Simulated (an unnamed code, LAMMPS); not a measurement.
# Liquid hydrogen fluoride at 293 K (184 atoms): cheaper and dearer calculations compared, part 3 of 3

One fixed geometry of liquid hydrogen fluoride at 293 K (184 atoms) is solved on a ladder of settings. A setting counts as converged where the r.m.s. difference of forces stays under 1 % of the r.m.s. force.

unnamed code; Kohn-Sham DFT, PBE, PAW (set soft_2), plane waves.

The cell: 92 F and 92 H. The starting topology of bonds comes from the classical model. Only the Γ point is sampled in the main run, in a cell whose shortest periodic width is 14 Å.

So far. Step 9 (Cutoff 500 eV): Forces differ from the reference by 7.2 meV/Å r.m.s., 0.86 % of their size, within a tolerance of 1 %; the energy by -4.2 meV/atom. Step 10 (Functional r2SCAN (500 eV)): Forces differ from the reference by 281 meV/Å r.m.s., 34 % of their size; the pressure by -1.3 GPa and the gap by +1.0 eV. It took 47 s and 10 cycles; the reference's time can't be set against it, since the two runs asked for unlike analyses.

## Step 11: Support functions low

With localised support functions most steps grow linearly with size, though the diagonalisation grows faster unless the density matrix is cut; this run measures error and cost at this size.

This step: Kohn-Sham DFT, PBE, PAW (set soft_2), localised support functions (low) (unnamed code).

Input file input.yaml:

```yaml
crystal:
  lattice:
    - [14.46135, 0.0, 0.0]
    - [0.0, 14.46135, 0.0]
    - [0.0, 0.0, 14.46135]
  atoms:
    [... the 184 atom lines of step 3 ...]
kpoints:
  mp_grid: { grid: [1, 1, 1] }
hamiltonian:
  xc: pbe
scf:
  occupations: { method: gaussian, width: 0.05 }
  eigensolver: { kind: { support_functions: { accuracy: low } } }
  mixing: { beta: 0.4 }
  max_iter: 150
output:
  forces: true
  stress: true
  populations: true
  dos:
    method: { smearing: { sigma: 0.08 } }
    de: 0.1
    projected: { site_lists: { F: [F], H: [H] } }
  eigenvalues: true
```

Launch:

```sh
> dft run input.yaml --threads 16 --pin off --max-ram 31232MiB --backend cpu --events-out ev --progress --plain --runs-dir out
```

Numbers of over 12 decimals in the logs are rounded to 6 here.

Output:

```text
[...]
Crystal: 184 atoms, lattice volume = 3024.311 Å³
Basis set: ecut = 420 eV, 58893 PW (Γ), exchange–correlation on 240×240×240 points (8 copies of the dense FFT grid, shifted against one another)
Bands: 442, of which v1, the nominal top of the filled ones, is band 368 counted from 1 (367 counted from 0)
Symmetry: 1 space group operations
k-points: 1
[...]
SCF iter   1: F=—  HF=-75820.677952 eV  |F-HF|=—  |Δ(HF+E_count)|=         —  Δρ=7.30e-2  dr2=8.50e1  ethr=1.00e-1
[...]
SCF iter  10: F=—  HF=-75849.080576 eV  |F-HF|=—  |Δ(HF+E_count)|=   4.92e-3  Δρ=6.27e-5  dr2=5.25e-5  ethr=2.17e-8  κ⁻¹=5.3e-7(r=6)
SCF iter  11: F=-75849.083884 eV  HF=-75849.083890 eV  |F-HF|=6.30e-6  |Δ(HF+E_count)|=   3.31e-3  Δρ=2.50e-5  dr2=1.17e-5  ethr=7.13e-9
SCF 1 converged in 11 iterations: F = -75849.106720 eV  dr2 = 1.17e-5
[...]
SCF converged after 11 iterations
[...]
Free energy (F): -75849.106720 eV
[...]
Internal energy: -75849.106720 eV  (E = F + TS)
E sigma→0 (E₀):  -75849.106720 eV
Fermi energy:    -2.354832 eV
[...]
Σ components = -75849.106720   (vs F -75849.106720, Δ=0.00e0)
--- Forces (eV/Å), atoms counted from 1 ---
  atom   1  F      0.11510441     0.15986114     0.31460204
  atom   2  H     -0.45981914    -0.15671270     0.06183681
  atom   3  F      0.39320046    -0.62780301    -0.63847107
  atom   4  H      0.49349926     0.24819470    -0.40561769
[...]
atom 184  H     -0.20671660     0.60993170    -0.22561059
  max |Σ_I F_I| component: 9.23e-3 eV/Å
--- Stress (GPa, compression-positive) ---
        3.119571       0.247657      -0.599860
        0.247657       3.114681       0.091766
       -0.599861       0.091768       4.324414
  P = ⅓ Tr σ = 3.5196 GPa (35.196 kbar)
--- Band table (eV) ---
[...]
--- Löwdin populations: 184 sites ---
  site symbol       q [e]
     0      F      7.4426
     1      H      0.5096
     2      F      7.4542
[...]
183      H      0.5113
  spilling = 0.006855 (of n_electrons = 736.000000)
[...]
```

Run time: 72 s. Hardware: 16 threads of Arm Neoverse V2, shared host; peak memory 6.8 GiB.

Keys that differ from the reference: support_functions.accuracy = "low", scf.max_iter = 150 and scf.mixing.beta = 0.4.

Forces differ from the reference by 18 meV/Å r.m.s., 2.1 % of their size, over a tolerance of 1 %; the energy by -7.7 meV/atom and the pressure by -0.051 GPa. It took 72 s and 11 cycles; the reference's time can't be set against it, since the two runs asked for unlike analyses. The two runs also began from different starting densities, which bears on cycles and time.

## Step 12: What each setting buys

Each row is set against the plane-wave reference (Kohn-Sham DFT, PBE, PAW (set soft_2), plane waves; r.m.s. force component 0.837 eV/Å). Energies are set beside the reference only for runs with its functional, potentials and electron count. The program adds a Pulay correction for the finite basis to its stress, so pressure follows the cutoff otherwise than in a code without one. Times are for 16 threads of Arm Neoverse V2, shared host. The reference's time includes ELF and grids, which some other runs skip.

```csv
run,"Δ force, r.m.s. (meV/Å)",share of r.m.s. force (%),Δ energy (meV/atom),Δ pressure (GPa),Δ gap (eV),cycles,time,host memory (GiB)
reference,-,-,-,-,-,9,23 s,4.3
cutoff 350 eV,9.88,1.18,60.5,-0.0607,-0.0014,8,16 s,3.4
own harder PAW set (1050 eV),33.8,4.04,-,-0.0796,-0.0022,10,78 s,15
support functions high,17.9,2.14,-7.76,-0.0526,1.0e-4,21,9.2 min,29
k-mesh 2×2×2,0.112,0.0133,-0.184,0.0022,-1.0e-4,9,3.6 min,23
dispersion D3(BJ)+ATM,3.10,0.370,-,-0.191,0,9,22 s,4.3
cutoff 500 eV,7.16,0.856,-4.23,-0.0124,-1.0e-4,9,26 s,5.3
functional r2SCAN (500 eV),281,33.6,-,-1.32,1.04,10,47 s,8.7
support functions low,17.6,2.11,-7.67,-0.0514,-0.0012,11,72 s,6.8
```

## Step 13: The reference in detail

The comparisons rest on this run, so its electronic structure is set out here.

Length of the force by element:

```csv
element,coordination,atoms,mean length of the force (eV/Å),spread,least,most
F,all,92,1.36,0.827,0.132,4.84
H,all,92,1.03,0.772,0.124,4.64
```

Löwdin charges by element (they lack the spilled electrons, 0.027 e an atom on average):

```csv
element,coordination,atoms,mean charge (e),spread,least,most
F,all,92,-0.438,0.0222,-0.490,-0.381
H,all,92,0.493,0.0081,0.474,0.511
```

Density of states as counts of states in windows of 1 eV (from the Fermi level), total and the larger projections:

```csv
from (eV),to (eV),total,F p,H s
-14,-12,0.0,0.0,0.0
-12,-11,29.2,21.5,6.0
-11,-10,32.8,24.6,6.0
-10,-9,27.7,21.5,3.9
-9,-8,23.2,18.8,2.4
-8,-7,29.0,24.8,2.0
-7,-6,34.5,31.2,1.3
-6,-5,121.0,119.6,0.4
-5,-4,210.0,209.0,0.2
-4,-3,44.6,44.4,0.0
-3,3,0.0,0.0,0.0
3,4,2.0,0.0,1.2
4,5,12.0,0.4,6.6
```

The curve was stored every 0.10 eV, coarse against its broadening of 0.08 eV, so these counts are rough.

Between -26 and -14 eV lie 171 more states.

The levels nearest the highest filled one (over half full), pooled over k-points and spins:

```csv
level less the highest filled one (eV),occupation
-0.163,2
-0.146,2
-0.142,2
-0.111,2
-0.033,2
0,2
7.23,0
8.01,0
8.08,0
8.10,0
8.17,0
8.22,0
```

Electrostatic potential energy in the bc plane at fractional x = 0.324, with atoms of F and H within 0.2 Å of it. With pseudopotentials it is smooth inside the atoms' cores, unlike the true potential.

Ten even steps from '0' (-39 eV) to '9' (4 eV), each cell a mean:
```
99999866899999999999999999999999999999999
99999988999999985379999999999999999999999
99999999999999951179999999999999999999999
99999999999999997799999988999999999999999
99999999999999999999998614899999999999999
99999999999999999999997326999999999999999
99999999999999999999999789999999999999999
99999999997547999999999999999999999999999
99999999751002634325899999999999999999999
98875226755447732001534435999999999999999
88775237999999998767743000799999999999987
99999999999999999999998644899999999999999
99999999999999999999999830599999999999999
99999999999987899999999820179999999999999
99999999999830179999999820179999999999999
99999999999820069999999987899999999999999
99999999999986689999999999999999988999999
99999999999986379999999999999999721589999
99999999999961169999999999999999862159999
99999999998762379999988889999999998799999
99999999862178999999998851159999999999999
99999998200589999999999940027999999999999
99999998413799999999999998888999999999999
99999984489999999999999999999999999999999
```
Columns run along b (14.5 Å; values clipped at the 3rd and 97th percentile), rows up along c (14.5 Å). Atoms in or near the plane, at fractional coordinates: F at (0.44, 0.60), H at (0.38, 0.62), H at (0.82, 0.26), F at (0.59, 0.56), H at (0.53, 0.58), H at (0.60, 0.80), F at (0.23, 0.08), H at (0.27, 0.14), F at (0.33, 0.36), F at (0.62, 0.41), H at (0.61, 0.47), F at (0.63, 0.12), F at (0.29, 0.64).

ELF in the bc plane at fractional x = 0.324, with atoms of F and H within 0.2 Å of it. It is the smooth field of the valence electrons, not physical close to the nuclei.

Ten even steps from '0' (0.00) to '9' (0.82), each cell a mean:
```
00147888620000011101100000000012100000000
00136898620001468851000000000000000000000
00001344310004799984100001110000000000000
00000000000003688863000111000000000000000
00000000000000123210024796200000000000000
00000000000000000000268998410000000000000
00000000013553000000047887410000000000000
00001110048998301354101221000000000000000
00025762289779458899610223200000000000222
41268997257887369879647899841000000002577
72378998301221015897359879841000000003799
61024675100001000221015787410000000001477
20000110000001000000000268631000000000122
00000000000245421000013798885100000000000
00000000013788886200015998996100233210000
00000000015898996200001456541001454310000
00000000001345541000000000000000122100000
00000000000136852001443000000000599764200
00000000002689985103564200000001489997400
00000000012489996101334225653000268986200
00000024679833442000001489896100012321000
00000148978840000000002798796101100000000
00000015899951000000000467652025421000000
00012345434320000011100011100145420000000
```
Columns run along b (14.5 Å), rows up along c (14.5 Å). Atoms in or near the plane, at fractional coordinates: F at (0.44, 0.60), H at (0.38, 0.62), H at (0.82, 0.26), F at (0.59, 0.56), H at (0.53, 0.58), H at (0.60, 0.80), F at (0.23, 0.08), H at (0.27, 0.14), F at (0.33, 0.36), F at (0.62, 0.41), H at (0.61, 0.47), F at (0.63, 0.12), F at (0.29, 0.64).

Mean Löwdin charges: F -0.44, H +0.49 e (they miss 0.68 % of the electrons, so they add up to more than the cell's charge). The largest share in the top eV of filled states is F p (100 % of the projected weight), and in the lowest eV of empty states H s (80 % of the projected weight).

## Step 14: Local order

Bonds and neighbours are counted at the geometry of the runs.

Density 1.01 g/cm³, 16.44 Å³ an atom.

Pair distribution functions g(r), in bins of 0.1 Å:

```csv
r (Å),total,F-F,F-H,H-H
0.75,0.00,0.00,0.00,0.00
0.85,0.19,0.00,0.37,0.00
0.95,13.70,0.00,27.50,0.00
1.05,0.27,0.00,0.54,0.00
1.15,0.00,0.00,0.00,0.00
1.25,1.17,0.00,2.33,0.00
1.35,2.89,0.00,5.77,0.00
1.45,1.82,0.00,3.63,0.00
1.55,0.60,0.00,1.19,0.00
1.65,0.26,0.00,0.53,0.00
1.75,0.00,0.00,0.00,0.00
1.85,0.09,0.00,0.00,0.34
1.95,0.04,0.00,0.00,0.15
2.05,0.20,0.00,0.00,0.81
2.15,0.58,0.24,0.00,2.08
2.25,1.57,3.23,0.11,2.83
2.35,1.70,3.71,0.10,2.90
2.45,0.81,1.93,0.19,0.95
2.55,0.53,0.87,0.22,0.79
2.65,0.30,0.24,0.32,0.32
2.75,0.58,0.45,0.60,0.68
2.85,0.55,0.77,0.60,0.21
2.95,0.77,0.79,0.75,0.79
3.05,1.08,0.80,1.34,0.85
3.15,1.10,0.86,1.43,0.69
3.25,1.29,1.35,1.43,0.97
3.35,1.33,1.01,1.73,0.86
3.45,1.05,0.67,1.34,0.86
3.55,1.09,0.64,1.55,0.63
3.65,1.20,1.11,1.35,0.98
3.75,0.95,0.65,1.13,0.89
3.85,1.06,0.88,1.11,1.15
3.95,0.90,1.13,0.88,0.73
4.05,1.07,1.15,0.94,1.24
4.15,0.97,0.92,0.72,1.52
4.25,0.97,1.00,0.88,1.13
4.35,1.07,1.23,0.91,1.23
4.45,1.13,1.27,0.91,1.44
4.55,1.21,1.52,0.95,1.43
4.65,1.05,1.21,0.86,1.29
4.75,0.96,0.98,1.04,0.78
4.85,0.97,0.85,1.00,1.02
4.95,0.97,1.09,1.06,0.70
5.05,0.91,0.98,0.95,0.76
```

The surroundings of F33, which bears the longest force, nearest first, numbered as they follow in the input and with coordinates relative to it.

```csv
atom,x,y,z,distance (Å),Löwdin charge (e),Fx,Fy,Fz (eV/Å)
F33,0.00,0.00,0.00,0.00,-0.44,2.79,0.10,-3.95
H34,-0.55,-0.07,0.69,0.89,0.51,-2.86,-0.14,3.65
H100,1.21,0.57,-0.61,1.47,0.49,-0.10,0.08,0.37
F73,-1.55,-0.12,1.82,2.39,-0.48,0.75,-0.68,-0.40
F99,2.09,0.85,-0.90,2.43,-0.40,0.03,-0.21,-0.47
H20,-1.90,-0.51,-2.11,2.88,0.49,0.19,-1.23,0.03
F19,-2.04,0.42,-2.30,3.10,-0.43,-0.13,0.84,0.15
F163,-1.98,-1.81,-1.80,3.23,-0.41,0.15,-0.51,0.88
H88,-1.82,2.65,0.51,3.25,0.49,0.39,0.07,0.37
H74,-2.35,0.08,2.32,3.31,0.49,0.18,0.22,-0.12
F79,-0.74,3.06,1.17,3.36,-0.43,0.22,0.91,0.41
H80,0.10,2.98,1.63,3.40,0.50,0.38,-0.58,0.00
H86,2.50,2.17,-0.85,3.42,0.48,-0.28,0.03,0.49
F87,-2.54,2.39,-0.06,3.49,-0.46,-1.15,-0.49,-0.88
```

## Step 15: Results

| Quantity | Value |
| --- | --- |
| free energy per atom | -412.2157 eV/atom |
| pressure | 3.571 GPa |
| r.m.s. force component | 0.8372 eV/Å |
| gap (highest filled to lowest empty level) | 7.231 eV |
| wall time of the 9 DFT runs | 18 min |

**Reading.** Tightening the reference moves its forces by 0.86 % with a cutoff of 500 eV and 0.013 % with the k-mesh 2×2×2, within the tolerance. Of the other numerical variants, cutoff 350 eV (1.2 %), support functions low (2.1 %) and support functions high (2.1 %) lie over 1 %. Among the changes of functional, dispersion, potentials or spin set against this reference, functional r2SCAN (500 eV) moves the forces most, by 281 meV/Å r.m.s. (34 %). At 184 atoms the fastest of the runs at a preset level, support functions low, takes roughly 3.2 times the time of plane waves (whose run also made extra analyses, so the like-for-like ratio is larger), in 11 SCF cycles against 9. Differences between support functions and plane waves include what basis error the plane-wave run still has.

Filled and empty levels are parted by 7.23 eV (at Γ alone); a semilocal functional tends to put such gaps too low. In a disordered cell it changes from sample to sample and from frame to frame.

Caveats: The force components of 0.84 eV/Å r.m.s. come partly from thermal motion and partly from the difference between the classical potential and DFT. The pressure of 3.6 GPa is that of one thermal frame, in which the classical model's bond lengths enter as well as the volume, without the kinetic term and with the strain of bonds inside molecules.

Against the measurements quoted at the start:

```csv
quantity,measured,this cell,difference,method of the measurement
nearest F–H distance,0.958 Å,0.96 Å,+0.2 %,neutron diffraction
nearest F–F distance,2.56 Å,2.33 Å,-9.0 %,neutron diffraction
```

The cell differs from the measured distances by up to 9.0 %. Distances of this cell are positions of the first main peak of g(r), or bond means where the peak is narrow; means over all bonds within a cutoff lie farther out for broad shells. The network comes from the model that made the cell; DFT did not move the atoms, so distances and counts test that model.

[Logs are printed without paths, hosts, clocks, repeated set-up lines and the standing remarks that a program may print on its own settings, such as how far it seeks lower states.]

[Hosts, paths, dates, database ids (printed as entryN), source tags and the programs' standing remarks are cut or masked in the printed files.]
